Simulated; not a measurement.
Entries from a set of simulations; values are calculated unless marked as measured.

**Generalised stacking fault on (112) of a Nb-Li solid solution (54 atoms): cheaper and dearer calculations compared**

The cell holds 54 atoms: 30 Nb and 24 Li. Its edges and angles: a = 8.820 Å, b = 4.801 Å, c = 25.224 Å, α = 90.0°, β = 85.5°, γ = 90.0°. It derives from Nb and Li. bcc Nb (a = 3.3949 A), cell with z along [112], 3 x 1 x 3 periods; the third cell vector is tilted by 0.667 of 1/2<111> (its sense, twinning or antitwinning, isn't checked) and lengthened by 0.2 A, so the cell holds one fault; displaced by a Gaussian of 0.01 A; 24 of 54 Nb sites given to Li at random (lattice constant by Vegard's rule between Nb and Li). The structure's axis is c.

| Item | Value |
| --- | --- |
| method | Kohn-Sham DFT, PBE, PAW (set soft_2), plane waves (and 7 further levels or steps) |
| program | unnamed code |
| settings of one run | cutoff 420 eV, 2×4×1 k-mesh, Fermi-Dirac occupations, smearing width 0.1 eV, threads 8, repeats 1×1×1 |
| cost | 10 runs, 9.3 min in all on 8 threads of Intel Xeon Platinum 8488C (Sapphire Rapids), shared host (the runs of this entry) |
| notes | At 54 atoms the fastest of the runs at a preset level, support functions low, takes roughly 2.0 times the time of plane waves (whose run also made extra analyses, so the like-for-like ratio is larger), in 16 SCF cycles against 9. 140 levels are partly filled, by over 2 % (on the run’s k-points), as in a metal. The geometry was built by rule, was displaced at random and isn’t relaxed at this level: its force components are 0.49 eV/Å r.m.s. The host structure and its lattice constant were typed by rule, without a check against the phase diagram. |
| free energy per atom | -2619.4991 eV/atom |
| density | 4.606 g/cm³ |
| pressure | -10.23 GPa |
| r.m.s. force component | 0.4855 eV/Å |
| wall time of the 10 DFT runs | 9.3 min |

No finished run tests a higher cutoff or a denser k-mesh on its own, so convergence there is open, and in a cell without a clear gap sampling can be the largest error. Of the numerical variants, support functions high (0.021 %) and support functions low (0.21 %) stay within 1 % of the reference; cutoff 250 eV (4.1 %) and Γ point alone (130 %) lie over 1 %. Among the changes of functional, dispersion, potentials or spin set against this reference that can be judged, functional LDA moves the forces most, by 96 meV/Å r.m.s. (20 %). Left aside here: hamiltonian.pseudopotentials.kind = "nc" and scf.lower_state_search = "standard" (0.58 meV/Å).

[Hosts, paths, dates, database ids (printed as entryN), source tags and the programs' standing remarks are cut or masked in the printed files.]
